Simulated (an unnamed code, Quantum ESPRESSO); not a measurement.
# Thickness dependence of 1T-CdI2, part 2 of 7

Wanted: polarisability and band edges of 1T-CdI2, layer by layer.

Quantum ESPRESSO 7.5; plane-wave DFT, PBE, GBRV ultrasoft pseudopotentials; geometry by the unnamed code with PAW datasets.

So far: Set-up; Relaxation with the unnamed code, 1 layer.

**3. Ground state, 1 layer: no field**

The zero-field run is the reference. tefield and dipfield are on already, so that all runs share k-points and boundary.

Level of this step: plane-wave DFT, PBE, GBRV ultrasoft pseudopotentials (Quantum ESPRESSO 7.5).

File n1.f0.in:

```
&control
  prefix = 'n1.f0'
  outdir = './out'
  pseudo_dir = './pseudo'
  calculation = 'scf'
  tprnfor = .true.
  tefield = .true.
  dipfield = .true.
/
&system
  ibrav = 0
  nat = 3
  ntyp = 2
  ecutwfc = 40
  ecutrho = 200
  occupations = 'smearing'
  smearing = 'fd'
  degauss = 0.004
  edir = 3
  emaxpos = 0.97
  eopreg = 0.04
  eamp = 0.0
  nbnd = 17
/
&electrons
  conv_thr = 1e-09
  mixing_beta = 0.4
  electron_maxstep = 120
  mixing_mode = 'plain'
/
ATOMIC_SPECIES
  I   126.9045  i_pbe_v1.uspp.F.UPF
  Cd  112.4140  cd_pbe_v1.uspp.F.UPF
CELL_PARAMETERS angstrom
  4.33318545168958 0.00000000000000 -0.00000000000000
  -2.16659272584479 3.75264868047232 0.00000000000000
  -0.00000000000000 0.00000000000000 19.42293265830000
ATOMIC_POSITIONS crystal
  I   0.666666666667 0.333333333333 0.411595350187
  Cd  0.000000000000 -0.000000000000 0.500000198857
  I   0.333333333333 0.666666666667 0.588404450956
K_POINTS automatic
  6 6 1 0 0 0
```

Launch:

```sh
> OMP_NUM_THREADS=1 mpirun -n 4 pw.x -nk 2 -in n1.f0.in > n1.f0.out
```

The log of the run:

```text
Program PWSCF v.7.5 starts
[citation notice left out]

     Parallel version (MPI & OpenMP), running on       4 processor cores
     Number of MPI processes:                 4
     Threads/MPI process:                     1

     MPI processes distributed on     1 nodes
[...]
Current dimensions of program PWSCF are:
     Max number of different atomic species (ntypx) = 10
     Max number of k-points (npk) =  40000
     Max angular momentum in pseudopotentials (lmaxx) =  4
     Presently no symmetry can be used with electric field

     K-points division:     npool     =       2
     R & G space division:  proc/nbgrp/npool/nimage =       2
     Subspace diagonalization in iterative solution of the eigenvalue problem:
     a serial algorithm will be used

     Parallelization info
     --------------------
     sticks:   dense  smooth     PW     G-vecs:    dense   smooth      PW
     Min         462     372    120                50934    36470    6413
     Max         463     373    121                50943    36481    6414
     Sum         925     745    241               101877    72951   12827

     Using Slab Decomposition

     bravais-lattice index     =            0
     lattice parameter (alat)  =       8.1885  a.u.
     unit-cell volume          =    2131.3589 (a.u.)^3
     number of atoms/cell      =            3
     number of atomic types    =            2
     number of electrons       =        26.00
     number of Kohn-Sham states=           17
     kinetic-energy cutoff     =      40.0000  Ry
     charge density cutoff     =     200.0000  Ry
     scf convergence threshold =      1.0E-09
     mixing beta               =       0.4000
     number of iterations used =            8  plain     mixing
     Exchange-correlation= SLA  PW   PBE  PBE
                           (   1   4   3   4   0   0   0)

     celldm(1)=   8.188534  celldm(2)=   0.000000  celldm(3)=   0.000000
     celldm(4)=   0.000000  celldm(5)=   0.000000  celldm(6)=   0.000000

     crystal axes: (cart. coord. in units of alat)
               a(1) = (   1.000000   0.000000  -0.000000 )
               a(2) = (  -0.500000   0.866025   0.000000 )
               a(3) = (  -0.000000   0.000000   4.482368 )

     reciprocal axes: (cart. coord. in units 2 pi/alat)
               b(1) = (  1.000000  0.577350  0.000000 )
               b(2) = ( -0.000000  1.154701 -0.000000 )
               b(3) = (  0.000000  0.000000  0.223096 )

     PseudoPot. # 1 for I  read from file:
     ./pseudo/i_pbe_v1.uspp.F.UPF
     Pseudo is Ultrasoft + core correction, Zval =  7.0
     Generated by new atomic code, or converted to UPF format
     Using radial grid of  893 points,  6 beta functions with:
                l(1) =   0
                l(2) =   0
                l(3) =   1
                l(4) =   1
                l(5) =   2
                l(6) =   2
     Q(r) pseudized with  8 coefficients,  rinner =    1.500   1.500   1.500
                                                       1.500   1.500

     PseudoPot. # 2 for Cd read from file:
     ./pseudo/cd_pbe_v1.uspp.F.UPF
     Pseudo is Ultrasoft + core correction, Zval = 12.0
     Generated by new atomic code, or converted to UPF format
     Using radial grid of  889 points,  6 beta functions with:
                l(1) =   0
                l(2) =   0
                l(3) =   1
                l(4) =   1
                l(5) =   2
                l(6) =   2
     Q(r) pseudized with  6 coefficients,  rinner =    1.000   1.000   1.000
                                                       1.000   1.000

     atomic species   valence    mass     pseudopotential
     I                 7.00   126.90450     I ( 1.00)
     Cd               12.00   112.41400     Cd( 1.00)

     No symmetry found

   Cartesian axes

     site n.     atom                  positions (alat units)
         1        I      tau(   1) = (   0.5000000   0.2886751   1.8449219  )
         2        Cd     tau(   2) = (   0.0000000   0.0000000   2.2411850  )
         3        I      tau(   3) = (  -0.0000000   0.5773503   2.6374454  )

     number of k points=    20  Fermi-Dirac smearing, width (Ry)=  0.0040
                       cart. coord. in units 2pi/alat
        k(    1) = (   0.0000000   0.0000000   0.0000000), wk =   0.0555556
        k(    2) = (   0.0000000   0.1924501   0.0000000), wk =   0.1111111
        k(    3) = (   0.0000000   0.3849002   0.0000000), wk =   0.1111111
        k(    4) = (   0.0000000  -0.5773503   0.0000000), wk =   0.0555556
        k(    5) = (   0.1666667   0.0962250   0.0000000), wk =   0.1111111
        k(    6) = (   0.1666667   0.2886751   0.0000000), wk =   0.1111111
        k(    7) = (   0.1666667   0.4811252   0.0000000), wk =   0.1111111
        k(    8) = (   0.1666667  -0.4811252   0.0000000), wk =   0.1111111
        k(    9) = (   0.1666667  -0.2886751   0.0000000), wk =   0.1111111
        k(   10) = (   0.1666667  -0.0962250   0.0000000), wk =   0.1111111
[...]
k(   20) = (  -0.5000000  -0.8660254   0.0000000), wk =   0.0555556

     Dense  grid:   101877 G-vectors     FFT dimensions: (  40,  40, 180)

     Smooth grid:    72951 G-vectors     FFT dimensions: (  36,  36, 150)

     Check: negative core charge=   -0.000002

     Initial potential from superposition of free atoms

     starting charge      25.4997, renormalised to      26.0000

     negative rho (up, down):  2.149E-02 0.000E+00

     Adding external electric field

     Computed dipole along edir(3) :
        Dipole                0.0000 Ry au,          0.0000 Debye
        Dipole field          0.0000 Ry au,

        Potential amp.       -0.0000 Ry
        Total length         35.2359 bohr

     Starting wfcs are   17 randomized atomic wfcs

     Self-consistent Calculation

     iteration #  1     ecut=    40.00 Ry     beta= 0.40
     Davidson diagonalization with overlap
     ethr =  1.00E-02,  avg # of iterations =  4.1

     Threshold (ethr) on eigenvalues was too large:
     Diagonalizing with lowered threshold

     Davidson diagonalization with overlap
     ethr =  8.75E-05,  avg # of iterations =  4.8

     negative rho (up, down):  2.116E-02 0.000E+00

     Adding external electric field

     Computed dipole along edir(3) :
        Dipole                0.0001 Ry au,          0.0003 Debye
        Dipole field          0.0000 Ry au,

        Potential amp.       -0.0000 Ry
        Total length         35.2359 bohr

     total energy              =    -246.15094013 Ry
     estimated scf accuracy    <       0.02800833 Ry

     iteration #  2     ecut=    40.00 Ry     beta= 0.40
[...]
negative rho (up, down):  2.114E-02 0.000E+00

[...]
Dipole               -0.0003 Ry au,         -0.0007 Debye
[...]
total energy              =    -246.15455699 Ry
     estimated scf accuracy    <       0.00397857 Ry

     iteration #  3     ecut=    40.00 Ry     beta= 0.40
[...]
negative rho (up, down):  2.119E-02 0.000E+00

[...]
Dipole                0.0008 Ry au,          0.0020 Debye
[...]
total energy              =    -246.15485506 Ry
     estimated scf accuracy    <       0.00094861 Ry

     iteration #  4     ecut=    40.00 Ry     beta= 0.40
[...]
negative rho (up, down):  2.119E-02 0.000E+00

[...]
Dipole               -0.0007 Ry au,         -0.0019 Debye
[...]
total energy              =    -246.15494238 Ry
     estimated scf accuracy    <       0.00007325 Ry

     iteration #  5     ecut=    40.00 Ry     beta= 0.40
[...]
negative rho (up, down):  2.119E-02 0.000E+00

[...]
Dipole                0.0019 Ry au,          0.0049 Debye
[...]
total energy              =    -246.15497399 Ry
     estimated scf accuracy    <       0.00000714 Ry

     iteration #  6     ecut=    40.00 Ry     beta= 0.40
[...]
negative rho (up, down):  2.120E-02 0.000E+00

[...]
Dipole               -0.0002 Ry au,         -0.0006 Debye
[...]
total energy              =    -246.15497645 Ry
     estimated scf accuracy    <       0.00000396 Ry

     iteration #  7     ecut=    40.00 Ry     beta= 0.40
[...]
negative rho (up, down):  2.120E-02 0.000E+00

[...]
Dipole               -0.0000 Ry au,         -0.0001 Debye
[...]
total energy              =    -246.15497642 Ry
     estimated scf accuracy    <       0.00000100 Ry

     iteration #  8     ecut=    40.00 Ry     beta= 0.40
[...]
negative rho (up, down):  2.120E-02 0.000E+00

[...]
Dipole                0.0000 Ry au,          0.0000 Debye
[...]
total energy              =    -246.15497685 Ry
     estimated scf accuracy    <       0.00000030 Ry

     iteration #  9     ecut=    40.00 Ry     beta= 0.40
[...]
negative rho (up, down):  2.120E-02 0.000E+00

[...]
Dipole                0.0000 Ry au,          0.0000 Debye
[...]
total energy              =    -246.15497687 Ry
     estimated scf accuracy    <       0.00000005 Ry

     iteration # 10     ecut=    40.00 Ry     beta= 0.40
[...]
negative rho (up, down):  2.120E-02 0.000E+00

[...]
Dipole                0.0000 Ry au,          0.0000 Debye
[...]
End of self-consistent calculation

          k = 0.0000 0.0000 0.0000 (  9127 PWs)   bands (ev):

   -14.6378 -14.1735 -10.3038 -10.3038 -10.1920 -10.1294 -10.1294  -5.9758
    -3.5963  -3.1788  -3.1788  -2.9186  -2.9186  -0.1442   1.6056   3.3512
     3.3512

          k = 0.0000 0.1925 0.0000 (  9098 PWs)   bands (ev):

   -14.5276 -14.1481 -10.2879 -10.2511 -10.1708 -10.1340 -10.1250  -5.9780
    -4.0565  -3.5363  -3.4936  -3.4778  -2.9166   0.3185   2.2175   2.8456
     3.1923

          k = 0.0000 0.3849 0.0000 (  9104 PWs)   bands (ev):

   -14.2831 -14.1016 -10.2713 -10.1986 -10.1275 -10.0987 -10.0714  -6.2197
    -5.1106  -4.1984  -3.9553  -3.3177  -3.0149  -0.0580   2.3115   3.3854
     4.0535

          k = 0.0000-0.5774 0.0000 (  9106 PWs)   bands (ev):

   -14.1280 -14.0990 -10.2704 -10.2060 -10.1153 -10.0769  -9.9852  -6.4829
    -5.5358  -4.2430  -4.1531  -3.2737  -3.0723  -0.4287   2.2582   3.5102
     3.5594

          k = 0.1667 0.0962 0.0000 (  9098 PWs)   bands (ev):

   -14.5276 -14.1481 -10.2879 -10.2511 -10.1708 -10.1340 -10.1250  -5.9780
    -4.0565  -3.5363  -3.4936  -3.4778  -2.9166   0.3185   2.2175   2.8456
     3.1926

          k = 0.1667 0.2887 0.0000 (  9094 PWs)   bands (ev):

   -14.3493 -14.1114 -10.2648 -10.1857 -10.1480 -10.1162 -10.1070  -6.0935
    -4.6597  -4.4454  -3.6802  -3.3948  -3.1878   0.3610   2.9096   2.9391
     3.5282

[...]
the Fermi energy is    -1.6441 ev

!    total energy              =    -246.15497689 Ry
     estimated scf accuracy    <          6.3E-10 Ry
     smearing contrib. (-TS)   =      -0.00000000 Ry
     internal energy E=F+TS    =    -246.15497689 Ry

     The total energy is F=E-TS. E is the sum of the following terms:
     one-electron contribution =    -544.98902689 Ry
     hartree contribution      =     282.56899792 Ry
     xc contribution           =    -136.17163843 Ry
     ewald contribution        =     152.43669050 Ry
     electric field correction =       0.00000000 Ry

     convergence has been achieved in  10 iterations

     negative rho (up, down):  2.120E-02 0.000E+00

     Forces acting on atoms (cartesian axes, Ry/au):

     atom    1 type  1   force =     0.00000158   -0.00000138   -0.00069292
     atom    2 type  2   force =    -0.00000282    0.00000332    0.00002693
     atom    3 type  1   force =     0.00000124   -0.00000194    0.00066599

     Total force =     0.000961     Total SCF correction =     0.000084

[...]
=------------------------------------------------------------------------------=
   JOB DONE.
=------------------------------------------------------------------------------=
```

Numbers from this step:

* free energy: -3349.1091 eV
* Fermi energy: -1.644 eV
* dipole along the normal: 0 e·Å
* valence top, on the run's zero: -2.917 eV
* conduction bottom, on the run's zero: -0.4287 eV
* gap by band count: 2.488 eV

The run needed 10 iterations to bring the estimated error under 1e-09 Ry; the largest force on any atom, held or free, is 0.02 eV/Å.

**4. Electrostatic potential, 1 layer**

plot_num = 11 writes the bare and Hartree potential. It leaves out exchange and correlation, which fade slowly, so it flattens close to the surface.

File n1.f0.pot.in:

```
&inputpp
  prefix = 'n1.f0'
  outdir = './out'
  filplot = 'n1.f0.pot.dat'
  plot_num = 11
/
```

Launch:

```sh
> OMP_NUM_THREADS=1 mpirun -n 4 pp.x -in n1.f0.pot.in > n1.f0.pot.out
```

The log of the run:

```text
[banner, memory and clock lines left out]
Program POST-PROC v.7.5 starts

          URL

     ./out/n1.f0.save/

     IMPORTANT: XC functional enforced from input :
     Exchange-correlation= PBE
                           (   1   4   3   4   0   0   0)
     Any further DFT definition will be discarded
     Please, verify this is what you really want

     Check: negative core charge=   -0.000002

     negative rho (up, down):  2.120E-02 0.000E+00

     Adding external electric field

     Computed dipole along edir(3) :
        Dipole                0.0000 Ry au,          0.0000 Debye
        Dipole field          0.0000 Ry au,

        Potential amp.       -0.0000 Ry
        Total length         35.2359 bohr

     Calling punch_plot, plot_num =  11

     Adding external electric field

     Computed dipole along edir(3) :
        Dipole                0.0000 Ry au,          0.0000 Debye
        Dipole field          0.0000 Ry au,

        Potential amp.       -0.0000 Ry
        Total length         35.2359 bohr

     Writing data to file  n1.f0.pot.dat
     Message from routine chdens:
     namelist plot not found or invalid, exiting
```

Numbers from this step:

```
slope of the potential above                                          : 4.56e-5 eV/Å
upper vacuum line continued to the top atoms, over the valence top    : 6.427 eV
slope of the potential below                                          : -3.49e-5 eV/Å
lower vacuum line continued to the bottom atoms, over the valence top : 6.427 eV
vacuum level at the upper face over the valence top of the mesh       : 6.427 eV
vacuum level at the lower face over the valence top of the mesh       : 6.427 eV
```

Electrostatic potential energy of an electron, with the sawtooth; zero at the highest filled level of the SCF mesh. Potential energy, planar mean against z:

z (Å), potential energy, planar mean (eV) and a bar from the least value:
```
        0       6.43 ##############################
        1       6.43 ##############################
        2       6.43 ##############################
        3       6.43 ##############################
        4       6.43 ##############################
        5       6.42 ##############################
        6       6.29 ##############################
        7       3.76 #########################
        8      -9.26 
        9      -1.05 ################
       10      -2.82 ############
       11      -6.01 ######
       12      -2.46 #############
       13       5.94 #############################
       14       6.40 ##############################
       15       6.43 ##############################
       16       6.43 ##############################
       17       6.43 ##############################
       18       6.43 ##############################
       19       6.43 ##############################
```

**5. Self-consistent run, 1 layer: field 0.1 V/Å**

eamp is the field in Hartree atomic units (1 a.u. = 51.42 V/Å). With dipfield on, it is the field in the vacuum beside an isolated sheet. The run starts from the density of the one before.

n1.f1.in, as its differences from the input of step 3:

```diff
@@ -1,3 +1,3 @@
 &control
-  prefix = 'n1.f0'
+  prefix = 'n1.f1'
   outdir = './out'
@@ -21,3 +21,3 @@
   eopreg = 0.04
-  eamp = 0.0
+  eamp = 0.00194469
   nbnd = 17
@@ -29,2 +29,3 @@
   mixing_mode = 'plain'
+  startingpot = 'file'
 /
```

Launch:

```sh
> cp -r out/n1.f0.save out/n1.f1.save
> OMP_NUM_THREADS=1 mpirun -n 4 pw.x -nk 2 -in n1.f1.in > n1.f1.out
```

The log of the run:

```text
[banner, memory and clock lines left out]
Program PWSCF v.7.5 starts
[...]
number of electrons       =        26.00
     number of Kohn-Sham states=           17
     kinetic-energy cutoff     =      40.0000  Ry
     charge density cutoff     =     200.0000  Ry
[...]
number of k points=    20  Fermi-Dirac smearing, width (Ry)=  0.0040
[...]
Dense  grid:   101877 G-vectors     FFT dimensions: (  40,  40, 180)
[...]
The initial density is read from file :
[...]
negative rho (up, down):  2.120E-02 0.000E+00
[...]
Starting wfcs are   17 randomized atomic wfcs
[...]
negative rho (up, down):  2.119E-02 0.000E+00
[...]
estimated scf accuracy    <       0.00468195 Ry
[...]
negative rho (up, down):  2.119E-02 0.000E+00
[...]
estimated scf accuracy    <       0.00878424 Ry
[...]
negative rho (up, down):  2.119E-02 0.000E+00
[...]
estimated scf accuracy    <       0.00000354 Ry
[...]
negative rho (up, down):  2.119E-02 0.000E+00
[...]
estimated scf accuracy    <       0.00000111 Ry
[...]
negative rho (up, down):  2.120E-02 0.000E+00
[...]
estimated scf accuracy    <       0.00000008 Ry
[...]
negative rho (up, down):  2.120E-02 0.000E+00
[...]
estimated scf accuracy    <       0.00000001 Ry
[...]
negative rho (up, down):  2.120E-02 0.000E+00
[...]
estimated scf accuracy    <          2.2E-09 Ry
[...]
negative rho (up, down):  2.120E-02 0.000E+00
[...]
Computed dipole along edir(3) :
        Dipole                0.0916 Ry au,          0.2328 Debye
        Dipole field          0.0005 Ry au,
        E field amplitude [Ha a.u.]:  1.9447E-03
        Potential amp.        0.0990 Ry
        Total length         35.2359 bohr
[...]
the Fermi energy is    -1.6318 ev
!    total energy              =    -246.15515495 Ry
     estimated scf accuracy    <          8.3E-11 Ry
     smearing contrib. (-TS)   =      -0.00000000 Ry
     internal energy E=F+TS    =    -246.15515495 Ry
[...]
one-electron contribution =    -544.98826188 Ry
     hartree contribution      =     282.56833955 Ry
     xc contribution           =    -136.17161637 Ry
     ewald contribution        =     152.43669050 Ry
     electric field correction =      -0.00030675 Ry
     convergence has been achieved in   8 iterations
     negative rho (up, down):  2.120E-02 0.000E+00
[...]
Total force =     0.002073     Total SCF correction =     0.000023
[...]
```

Numbers from this step:

```
free energy                          : -3349.1115 eV
Fermi energy                         : -1.632 eV
dipole along the normal              : 0.04847 e·Å
valence top, on the run's zero       : -2.902 eV
conduction bottom, on the run's zero : -0.4153 eV
gap by band count                    : 2.487 eV
```

**6. Potential by pp.x, 1 layer**

File n1.f1.pot.in:

```
&inputpp
  prefix = 'n1.f1'
  outdir = './out'
  filplot = 'n1.f1.pot.dat'
  plot_num = 11
/
```

Launch:

```sh
> OMP_NUM_THREADS=1 mpirun -n 4 pp.x -in n1.f1.pot.in > n1.f1.pot.out
```

Read from the output:

| Quantity | Value |
| --- | --- |
| slope of the potential above | 0.1000 eV/Å |
| upper vacuum line continued to the top atoms, over the valence top | 6.329 eV |
| slope of the potential below | 0.09996 eV/Å |
| lower vacuum line continued to the bottom atoms, over the valence top | 6.525 eV |

The slope in the vacuum is 0.100 eV/Å for an applied 0.10 V/Å, as it should be.

[end of part 2 of 7]

[Logs are printed without paths, hosts, clocks, repeated set-up lines and the standing remarks that a program may print on its own settings, such as how far it seeks lower states.]

[Hosts, paths, dates, database ids (printed as entryN), source tags and the programs' standing remarks are cut or masked in the printed files.]

[Maps of the electrostatic potential energy from the unnamed code leave out the sawtooth potential of an applied field or a dipole correction, so their vacuum need not be flat; planar profiles and work functions include it.]
